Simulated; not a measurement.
# Simulated STM of 2H-CrSTe on Al(111), part 2 of 4

What would an STM show on 2H-CrSTe on Al(111) at several biases?

Plane-wave DFT, PBE-D3(BJ), built-in PAW (the session's first sound run).

So far, work function, upper face (eV): step 2 (relaxation) 5.48.

## 3. Band densities for the images

This step: plane-wave DFT, PBE-D3(BJ), built-in PAW; Tersoff-Hamann images.

In the Tersoff-Hamann model the current follows the density of the states between the Fermi level and the bias, at the tip's place. That density is a faint tail, so the mesh is dense, empty bands are added and converged tightly, and narrow windows give the spectrum.

input.yaml

```yaml
crystal:
  lattice:
    - [5.8283509675, 0.0, 0.0]
    - [-2.9141754837, 5.0475, 0.0]
    - [0.0, 0.0, 30.0884168657]
  atoms:
    - { symbol: Al, position: [0.0, 0.0, 0.282500739] }
    - { symbol: Al, position: [0.0, 0.5, 0.282500739] }
    - { symbol: Al, position: [0.5, 0.0, 0.282500739] }
    - { symbol: Al, position: [0.5, 0.5, 0.282500739] }
    - { symbol: Al, position: [0.3333333333, 0.1666666667, 0.3602139866] }
    - { symbol: Al, position: [0.3333333333, 0.6666666667, 0.3602139866] }
    - { symbol: Al, position: [0.8333333333, 0.1666666667, 0.3602139866] }
    - { symbol: Al, position: [0.8333333333, 0.6666666667, 0.3602139866] }
    - { symbol: Al, position: [0.1669818397, 0.33311587, 0.4340011306] }
    - { symbol: Al, position: [0.1666666667, 0.8333333333, 0.4345815105] }
    - { symbol: Al, position: [0.66688413, 0.3338659696, 0.4340011306] }
    - { symbol: Al, position: [0.6661340304, 0.8330181603, 0.4340011306] }
    - { symbol: Al, position: [-0.0009280632, -0.0008956446, 0.5091407812] }
    - { symbol: Al, position: [0.0008956446, 0.4999675814, 0.5091407812] }
    - { symbol: Al, position: [0.5000324186, 0.0009280632, 0.5091407812] }
    - { symbol: Al, position: [0.5, 0.5, 0.5111978891] }
    - { symbol: Te, position: [0.5, 0.5, 0.6065919821] }
    - { symbol: Te, position: [0.8333333333, 0.1666666667, 0.6039185056] }
    - { symbol: Te, position: [0.1666666667, 0.8333333333, 0.6038928224] }
    - { symbol: Cr, position: [0.4999012604, 0.8377797205, 0.6644092108] }
    - { symbol: Cr, position: [0.8378784601, 0.5000987396, 0.6644092108] }
    - { symbol: Cr, position: [0.1622202795, 0.1621215399, 0.6644092108] }
    - { symbol: S, position: [0.5, 0.5, 0.7065102338] }
    - { symbol: S, position: [0.8333333333, 0.1666666667, 0.7072791159] }
    - { symbol: S, position: [0.1666666667, 0.8333333333, 0.7073053615] }
kpoints:
  mp_grid: { grid: [12, 12, 1] }
hamiltonian:
  xc: pbe
  dispersion: d3bj
scf:
  occupations: { method: fermi_dirac, width: 0.05 }
  convergence: { dr2_threshold: 1.0e-09 }
  n_extra_bands: 46
efield:
  axis: 3
  dipole_correction: true
  ramp_position: 0.97
  ramp_width: 0.06
output:
  band_densities:
    - { e_range: [-0.3, 0] }
    - { e_range: [-1.0, 0] }
    - { e_range: [-2.0, 0] }
    - { e_range: [0, 0.3] }
    - { e_range: [0, 1.0] }
    - { e_range: [0, 2.0] }
    - { e_range: [-2.0, -1.8] }
    - { e_range: [-1.8, -1.6] }
    - { e_range: [-1.6, -1.4] }
    - { e_range: [-1.4, -1.2] }
    - { e_range: [-1.2, -1.0] }
    - { e_range: [-1.0, -0.8] }
    - { e_range: [-0.8, -0.6] }
    - { e_range: [-0.6, -0.4] }
    - { e_range: [-0.4, -0.2] }
    - { e_range: [-0.2, 0.0] }
    - { e_range: [0.0, 0.2] }
    - { e_range: [0.2, 0.4] }
    - { e_range: [0.4, 0.6] }
    - { e_range: [0.6, 0.8] }
    - { e_range: [0.8, 1.0] }
    - { e_range: [1.0, 1.2] }
    - { e_range: [1.2, 1.4] }
    - { e_range: [1.4, 1.6] }
    - { e_range: [1.6, 1.8] }
    - { e_range: [1.8, 2.0] }
  band_residual_tolerance: 0.0001
  dos: { projected: true, e_range: [-5, 4] }
  write_potential: true
  write_density: true
  volumetric_format: npy
```

The run is started by

```
dft run input.yaml --threads 4 --pin off --max-ram 12288MiB --backend cpu --events-out ev --progress --plain --runs-dir out
```

Numbers of over 12 decimals in the logs are rounded to 6 here.

The program printed:

```text
[...]
Crystal: 25 atoms, lattice volume = 885.159 Å³
Basis set: ecut = 420 eV, 17321 PW (Γ)
Bands: 124, of which v1, the nominal top of the filled ones, is band 78 counted from 1 (77 counted from 0)
Symmetry: 3 space group operations
[...]
k-points: 26 of 144 (time reversal used)
[...]
SCF iter   1: F=—  HF=-42386.972254 eV  |F-HF|=—  |Δ(HF+E_count)|=         —  Δρ=7.56e-3  dr2=8.92e0  ethr=1.77e-3  p=-0.277 e·Å  D=-5.66e-2 V/Å  ΔV_dip=1.70 eV  dr2_dipole=4.61e0  V_vac-E_F(+/−)=5.53/3.83 eV  ⟨swp⟩=7.3  Hψ=15512  notcnv=0  defer=478
[...]
SCF iter  12: F=-42386.849104 eV  HF=-42386.849104 eV  |F-HF|=9.46e-11  |Δ(HF+E_count)|=  6.55e-10  Δρ=7.45e-8  dr2=9.90e-11  ethr=1.00e-12  p=-0.240 e·Å  D=-4.91e-2 V/Å  ΔV_dip=1.48 eV  dr2_dipole=9.56e-12  V_vac-E_F(+/−)=5.48/4.01 eV  ⟨swp⟩=3.8  Hψ=6867  notcnv=0
SCF 1 converged in 12 iterations: F = -42386.849104 eV  dr2 = 9.90e-11
[...]
SCF converged after 12 iterations
Free energy (F): -42386.849104 eV
[...]
Internal energy: -42386.744763 eV  (E = F + TS)
E sigma→0 (E₀):  -42386.796934 eV
Entropy (-TS):   -0.104341 eV (-4.174 meV/atom)
Fermi energy:    2.353480 eV
Dipole field:    D = -0.049064 V/Å  (p = -0.240005 e·Å, saw-weighted, corrected)
Work function:   Φ+ = 5.4833 eV   Φ− = 4.0071 eV
[...]
--- Band table (eV; the first three rows and the last of 26) ---
  k-point 0: bands = [... 74 lower, 1.5346, 1.5346, 2.1370, 2.1370, 2.3664, 2.3664, 2.4776, 2.5315, ... 42 higher]
  k-point 1: bands = [... 74 lower, 1.4964, 1.5443, 1.7858, 1.9504, 2.2050, 2.3523, 2.3840, 2.4638, ... 42 higher]
  k-point 2: bands = [... 74 lower, 1.4816, 1.5723, 1.7228, 1.9476, 2.1602, 2.3985, 2.4212, 2.4313, ... 42 higher]
  k-point 25: bands = [... 74 lower, 1.6490, 1.7905, 1.8754, 2.4855, 2.7981, 2.8162, 2.8717, 2.9823, ... 42 higher]
--- Band densities, each state counted as filled ---
  window                                       electrons  max residual (eV)  cut levels
  e_range: [-0.3, 0]                            3.361111             4.6e-6           0
  e_range: [-1, 0]                             13.347222             4.6e-6           0
  e_range: [-2, 0]                             25.847222             4.6e-6           0
  e_range: [0, 0.3]                             4.236111             3.7e-5           0
  e_range: [0, 1]                              16.763889             4.0e-5           0
  e_range: [0, 2]                              33.166667             4.0e-5           0
  e_range: [-2, -1.8]                           2.097222             1.6e-6           0
  e_range: [-1.8, -1.6]                         2.902778             1.6e-6           0
  e_range: [-1.6, -1.4]                         2.208333             1.8e-6           0
  e_range: [-1.4, -1.2]                         2.902778             1.6e-6           0
  e_range: [-1.2, -1]                           2.388889             1.5e-6           0
  e_range: [-1, -0.8]                           3.347222             1.7e-6           0
  e_range: [-0.8, -0.6]                         3.000000             1.7e-6           0
  e_range: [-0.6, -0.4]                         2.472222             1.7e-6           0
  e_range: [-0.4, -0.2]                         2.111111             2.0e-6           0
  e_range: [-0.2, 0]                            2.416667             4.6e-6           0
  e_range: [0, 0.2]                             2.486111             3.5e-5           0
  e_range: [0.2, 0.4]                           4.388889             4.0e-5           0
  e_range: [0.4, 0.6]                           3.416667             3.7e-5           0
  e_range: [0.6, 0.8]                           3.597222             3.8e-5           0
  e_range: [0.8, 1]                             2.875000             4.0e-5           0
  e_range: [1, 1.2]                             2.138889             2.4e-5           0
  e_range: [1.2, 1.4]                           4.402778             3.5e-5           0
  e_range: [1.4, 1.6]                           3.472222             3.5e-5           0
  e_range: [1.6, 1.8]                           3.611111             3.7e-5           0
  e_range: [1.8, 2]                             2.777778             2.5e-5           0
```

The job ended after 2.7 min (4 threads of Arm Neoverse V1, shared host; peak memory 4.6 GiB; 11 min of CPU time).

This step gave:

* energy at zero smearing: -42386.7969 eV
* work function, upper face: 5.483 eV
* work function, lower face: 4.007 eV
* dipole along the normal: -0.2400 e·Å
* decay constant at -0.3 V: 1.219 Å⁻¹
* decay constant at -1 V: 1.313 Å⁻¹
* decay constant at -2 V: 1.342 Å⁻¹
* decay constant at +0.3 V: 1.166 Å⁻¹
* decay constant at +1 V: 1.196 Å⁻¹
* decay constant at +2 V: 1.127 Å⁻¹
* step between the vacuum levels: 1.476 eV

Tip height over the top atom over a1 and a2. Constant current at the density 2.839e-04 e/Å^3, sample bias +2 V.

Values in Å, 12 rows by 16 columns, each cell a mean:
```
2.99 3.02 3.04 3.06 3.06 3.04 3.00 2.96 2.94 2.94 2.96 2.99 3.00 3.00 2.99 2.98
3.03 3.06 3.08 3.08 3.06 3.02 2.98 2.93 2.91 2.93 2.95 2.97 2.98 2.98 2.98 2.99
3.04 3.06 3.07 3.07 3.04 2.99 2.95 2.92 2.93 2.95 2.97 2.98 2.98 2.98 2.98 3.00
3.02 3.04 3.04 3.03 3.00 2.97 2.96 2.97 3.00 3.02 3.02 3.01 2.99 2.97 2.97 2.99
2.99 3.00 3.00 2.99 2.98 2.98 3.00 3.03 3.05 3.06 3.04 3.01 2.97 2.94 2.94 2.96
2.97 2.98 2.98 2.98 2.99 3.01 3.04 3.06 3.08 3.07 3.04 2.99 2.94 2.91 2.92 2.94
2.99 2.99 2.98 2.98 2.99 3.02 3.05 3.07 3.06 3.04 3.00 2.96 2.93 2.93 2.95 2.97
3.02 3.00 2.97 2.96 2.98 3.00 3.03 3.04 3.03 3.00 2.98 2.96 2.97 2.99 3.01 3.02
3.03 2.99 2.95 2.93 2.95 2.97 2.99 3.00 2.99 2.98 2.98 2.99 3.02 3.05 3.06 3.05
3.00 2.96 2.92 2.91 2.93 2.96 2.97 2.98 2.98 2.98 3.00 3.03 3.06 3.08 3.07 3.05
2.97 2.94 2.93 2.94 2.97 2.98 2.99 2.98 2.98 2.99 3.01 3.04 3.07 3.07 3.06 3.02
2.96 2.96 2.98 3.00 3.02 3.02 3.01 2.99 2.97 2.98 3.00 3.02 3.04 3.04 3.02 2.99
```
Columns: a1 from 0 to 0.95; rows upwards: a2 from 0 to 0.95.

Tip height over the top atom over a1 and a2. Constant current at the density 3.153e-06 e/Å^3, sample bias +2 V.

Ten even steps from '_' (4.989 Å) to '@' (5.015 Å):
```
--==++**##%%##++==::......::--======----
==++##%%@@%%##++--..______..::----------
++##%%@@@@%%**==..________..::--------==
**%%@@@@@@##++--..______..::--------==++
**##%%%%%%**==::..____..::------------++
++**####**++--......::--==++==--------==
==++++++++----::----++******++--::..::--
--========------==**##%%##**==--........
::------------++**%%@@@@%%**--..______..
::----------==**##@@@@@@##++::________..
------------++**%%@@@@%%**--..______..::
====--------==**##%%##**==::..____..::--
++==--::::::--++******++--::....::--==++
++==::......::--==++==----::::--==++****
++--..______..--------------==++**%%%%##
==::________..::----------==++##%%@@%%**
--..______....----------==++**%%@@@@%%++
::..____..::----==------==++**%%%%%%**==
::......--==++++==--------==++**##**++--
::::--==++****++==--::::::--==++++++==--
```
Columns: a1 from 0 to 0.95; rows upwards: a2 from 0 to 0.95.

Tip height over the top atom over a1 and a2. Constant current at the density 3.093e-05 e/Å^3, sample bias -0.3 V.

Values in Å, 12 rows by 16 columns, each cell a mean:
```
2.97 3.03 3.08 3.11 3.11 3.07 3.00 2.93 2.88 2.90 2.94 2.98 2.98 2.96 2.93 2.92
3.03 3.10 3.14 3.15 3.11 3.05 2.96 2.88 2.84 2.87 2.90 2.92 2.92 2.90 2.91 2.95
3.07 3.12 3.14 3.12 3.07 2.99 2.91 2.86 2.88 2.91 2.94 2.94 2.92 2.91 2.93 2.99
3.04 3.07 3.07 3.03 2.97 2.93 2.92 2.95 3.00 3.03 3.03 3.00 2.95 2.92 2.93 2.98
2.97 2.99 2.97 2.94 2.92 2.94 3.00 3.05 3.10 3.11 3.08 3.02 2.94 2.89 2.89 2.93
2.92 2.92 2.91 2.90 2.93 3.00 3.07 3.12 3.14 3.13 3.07 3.00 2.90 2.85 2.85 2.89
2.96 2.94 2.91 2.91 2.97 3.04 3.09 3.12 3.12 3.08 3.01 2.93 2.87 2.88 2.92 2.95
3.02 2.97 2.93 2.92 2.96 3.02 3.06 3.07 3.04 2.99 2.94 2.92 2.94 2.99 3.03 3.04
3.05 2.98 2.91 2.88 2.91 2.96 2.98 2.98 2.95 2.92 2.93 2.97 3.05 3.10 3.12 3.11
3.02 2.93 2.86 2.84 2.88 2.91 2.92 2.91 2.90 2.92 2.98 3.06 3.13 3.15 3.15 3.11
2.96 2.89 2.87 2.90 2.94 2.95 2.94 2.92 2.91 2.95 3.02 3.08 3.13 3.14 3.11 3.05
2.92 2.92 2.96 3.01 3.03 3.02 2.99 2.94 2.92 2.95 3.01 3.06 3.08 3.07 3.03 2.97
```
Columns: a1 from 0 to 0.95; rows upwards: a2 from 0 to 0.95.

Tip height over the top atom over a1 and a2. Constant current at the density 4.520e-07 e/Å^3, sample bias -2 V.

Ten even steps from '0' (4.953 Å) to '9' (5.053 Å):
```
34578876421123454433
46799975310012333333
57999974200012233334
68999853100012333335
68998642101234433345
57776532123455543334
45655432345666542223
34443334567886531112
23333345689986420001
23333356899975310001
33333456899864200012
44333456788653111234
54322345666542223455
65321234555432345677
64210123443333567888
53100012333334689997
42000123333345789986
31001234333345789875
21123455433345678754
22345665432234566543
```
Columns: a1 from 0 to 0.95; rows upwards: a2 from 0 to 0.95.

Density over a1 and a2. Constant height 5 Å over the top atom, sample bias +0.3 V.

Ten even steps from '0' (2.77 × 1e-7 e/Å³) to '9' (2.97 × 1e-7 e/Å³):
```
12356654210011222111
24577753200001111111
35788753100000111112
46787642000011111112
46776421001122211123
45554311112343321112
33432211234555421112
22221112457775421001
11111124579975310000
11111135799974210000
11111235799753100001
21111245777542100112
32111234555321011233
32101123443211123454
42100112221111245665
31000011111112357775
21000011111113467764
10000112111123567653
10012232211123455432
11234443211112343321
```
Columns: a1 from 0 to 0.95; rows upwards: a2 from 0 to 0.95.

Table of local density of states 4 A over the top atom by energy, zero at the Fermi level; values in e/(Å³ eV):

```tsv
energy (eV)	mean over the cell	over S (atom 23)	over Cr (atom 20)
-1.90	1.3e-6	2.9e-6	7.2e-7
-1.70	2.3e-6	3.5e-6	1.9e-6
-1.50	6.2e-7	8.5e-7	4.2e-7
-1.30	1.5e-6	1.8e-6	1.3e-6
-1.10	5.8e-7	7.1e-7	5.1e-7
-0.90	1.7e-6	2.3e-6	5.0e-7
-0.70	3.4e-6	6.1e-6	1.5e-6
-0.50	3.8e-6	5.4e-6	2.5e-6
-0.30	4.6e-6	5.8e-6	3.7e-6
-0.10	1.3e-5	1.5e-5	1.1e-5
0.10	1.5e-5	1.6e-5	1.4e-5
0.30	1.7e-6	2.3e-6	1.3e-6
0.50	2.8e-6	2.3e-6	2.2e-6
0.70	3.9e-6	4.6e-6	3.3e-6
0.90	4.6e-6	5.3e-6	4.1e-6
1.10	2.0e-6	3.0e-6	1.6e-6
1.30	3.6e-5	3.8e-5	3.4e-5
1.50	3.9e-5	4.2e-5	3.7e-5
1.70	3.4e-5	3.6e-5	3.3e-5
1.90	1.2e-5	1.3e-5	1.2e-5
```

States from -2 to 0 eV. The planar mean of the window's density by height over the top atom:

```tsv
height over the top atom (Å)	planar mean of the window's density (e/Å³)
1.50	0.00604
1.75	0.00302
2.00	0.00151
2.25	7.5e-4
2.50	3.8e-4
2.75	1.9e-4
3.00	9.7e-5
3.25	4.9e-5
3.50	2.5e-5
3.75	1.3e-5
4.00	6.5e-6
4.25	3.3e-6
4.50	1.7e-6
4.75	8.8e-7
5.00	4.5e-7
5.25	2.3e-7
5.50	1.2e-7
5.75	6.3e-8
6.00	3.3e-8
6.25	1.7e-8
6.50	9.1e-9
6.75	4.8e-9
7.00	2.6e-9
```

Projected DOS per atom over height of the atomic layer and energy from the Fermi level. Layers: Al4 Al4 Al4 Al4 Te3 Cr3 S3 from below.

Values in states/eV, 22 rows by 7 columns, each cell a mean:
```
0.60 0.50 0.49 0.54 0.12 0.14 0.05
0.50 0.48 0.48 0.44 0.14 0.13 0.06
0.52 0.44 0.43 0.47 0.19 0.20 0.09
0.50 0.39 0.38 0.41 0.50 0.45 0.21
0.50 0.41 0.40 0.43 0.90 1.22 0.69
0.58 0.43 0.41 0.49 0.50 1.56 0.98
0.54 0.45 0.44 0.45 0.41 1.75 0.78
0.56 0.46 0.44 0.50 0.46 1.31 0.27
0.47 0.38 0.38 0.42 0.68 3.13 0.26
0.40 0.36 0.33 0.40 0.18 1.95 0.23
0.49 0.37 0.36 0.48 0.11 0.87 0.30
0.43 0.33 0.34 0.37 0.24 2.52 0.59
0.53 0.45 0.45 0.53 0.38 1.06 0.10
0.42 0.30 0.31 0.35 0.88 1.22 0.26
0.39 0.35 0.36 0.34 0.81 0.85 0.52
0.41 0.37 0.35 0.40 0.68 0.60 0.59
0.40 0.35 0.33 0.38 0.49 1.25 1.32
0.36 0.35 0.35 0.34 0.58 1.22 1.65
0.40 0.35 0.34 0.35 0.48 0.54 1.08
0.33 0.34 0.33 0.28 0.62 0.41 0.73
0.33 0.30 0.31 0.30 0.80 0.49 1.05
0.36 0.35 0.35 0.36 0.84 0.66 1.45
```
Columns: height of the atomic layer (Å) from 8.5 to 21.3 (not evenly spaced); rows upwards: energy from the Fermi level (eV) from -4.97 to 3.92.

Band density in the ca plane at fractional y = 0.500, with atoms of Al and Te and Cr and S within 0.2 Å of it.

Ten steps, logarithmic in the rise over the least value, from '0' (0.00 Å⁻³) to '9' (0.35 Å⁻³), each cell a mean:
```
12222222221222222112332110012346432100000000
22222222222222222222322100124789753100000000
22222222222222222222221100125899974100000000
22222222222222222222211000123678653100000000
22222222222222222222211000011245222110000000
22222222222222222222210011000122222221100000
12222222122222222211210011001111232343100000
11222221112222222111110010001001230354210000
11222221112222222111110010001000231343200000
22222222222222222222210011111100122232100000
22222222222222222222211001000000011111000000
22222222222222222222211000000000000000000000
22222222222222222222221100000000000000000000
22222222222222222222221100000000000000000000
12222222222222222112322110000111000000000000
12222222211222222111332110001123211000000000
```
Columns run along c (16.0 Å, from fractional 0.29 to 0.82 of the cell), rows up along a (5.8 Å). Atoms in or near the plane, at fractional coordinates: Al at (0.51, 0.00), Al at (0.51, 0.50), Te at (0.61, 0.50), Cr at (0.66, 0.84), S at (0.71, 0.50).

Band density in the ca plane at fractional y = 0.500, with atoms of Al and Te and Cr and S within 0.2 Å of it.

Values in units of 1e-1 Å⁻³, 9 rows by 16 columns, each cell a mean:
```
0.2 0.2 0.3 0.3 0.2 0.3 0.1 0.1 2.7 3.6 0.3 0.0 0.0 0.0 0.0 0.0
0.3 0.2 0.3 0.2 0.3 0.2 0.0 0.2 6.9 8.1 0.5 0.0 0.0 0.0 0.0 0.0
0.3 0.3 0.3 0.2 0.2 0.1 0.1 0.1 1.2 1.4 0.3 0.1 0.0 0.0 0.0 0.0
0.2 0.2 0.2 0.2 0.2 0.1 0.1 0.1 0.2 0.4 0.7 0.4 0.0 0.0 0.0 0.0
0.2 0.2 0.2 0.2 0.1 0.1 0.1 0.1 0.1 0.4 0.8 0.6 0.0 0.0 0.0 0.0
0.2 0.2 0.2 0.2 0.2 0.1 0.1 0.1 0.1 0.2 0.4 0.2 0.0 0.0 0.0 0.0
0.3 0.3 0.3 0.2 0.2 0.1 0.1 0.1 0.2 0.1 0.0 0.0 0.0 0.0 0.0 0.0
0.2 0.2 0.3 0.2 0.3 0.2 0.1 0.0 0.2 0.2 0.0 0.0 0.0 0.0 0.0 0.0
0.2 0.1 0.3 0.3 0.1 0.3 0.1 0.0 0.3 0.4 0.1 0.0 0.0 0.0 0.0 0.0
```
Columns run along c (16.0 Å, from fractional 0.37 to 0.90 of the cell), rows up along a (5.8 Å). Atoms in or near the plane, at fractional coordinates: Al at (0.51, 0.00), Al at (0.51, 0.50), Te at (0.61, 0.50), Cr at (0.66, 0.84), S at (0.71, 0.50).

Band density in the ca plane at fractional y = 0.500, with atoms of Al and Te and Cr and S within 0.2 Å of it.

Ten steps, logarithmic in the rise over the least value, from '0' (0.0 Å⁻³) to '9' (2.7 Å⁻³), each cell a mean:
```
12222211122110011234664210000000000000000000
12222212222110001247986421000000000000000000
22222122222100001358997421000000000000000000
22222112221100011246875321000000000000000000
22221112221111122334543221100000000000000000
22222222221112222333222222210000000000000000
12222221111112211221123334321000000000000000
11222210001122212111023214431000000000000000
11222211011122211121013224421000000000000000
22222222111112222221112223310000000000000000
22222122221111222221111111100000000000000000
22221112221101111111111000000000000000000000
22222122221100000011110000000000000000000000
22222222222110000011110000000000000000000000
12222211122111000111221000000000000000000000
12222211112111011122332100000000000000000000
```
Columns run along c (16.0 Å, from fractional 0.42 to 0.95 of the cell), rows up along a (5.8 Å). Atoms in or near the plane, at fractional coordinates: Al at (0.51, 0.00), Al at (0.51, 0.50), Te at (0.61, 0.50), Cr at (0.66, 0.84), S at (0.71, 0.50).

By hand: a state at energy E under a flat barrier decays with κ = 0.512 √(barrier in eV) Å⁻¹. For the window at +0.3 V the mean barrier is 5.48 − (+0.15) = 5.33 eV, so κ = 1.18 Å⁻¹ for states at the zone centre; the fit gives 1.17 Å⁻¹. The two agree.

Over the biases and setpoints the corrugation runs from 0.027 to 0.56 Å.

(Continued in part 3 of 4.)

[Logs are printed without paths, hosts, clocks, repeated set-up lines and the standing remarks that a program may print on its own settings, such as how far it seeks lower states.]

[Hosts, paths, dates, database ids (printed as entryN), source tags and the programs' standing remarks are cut or masked in the printed files.]
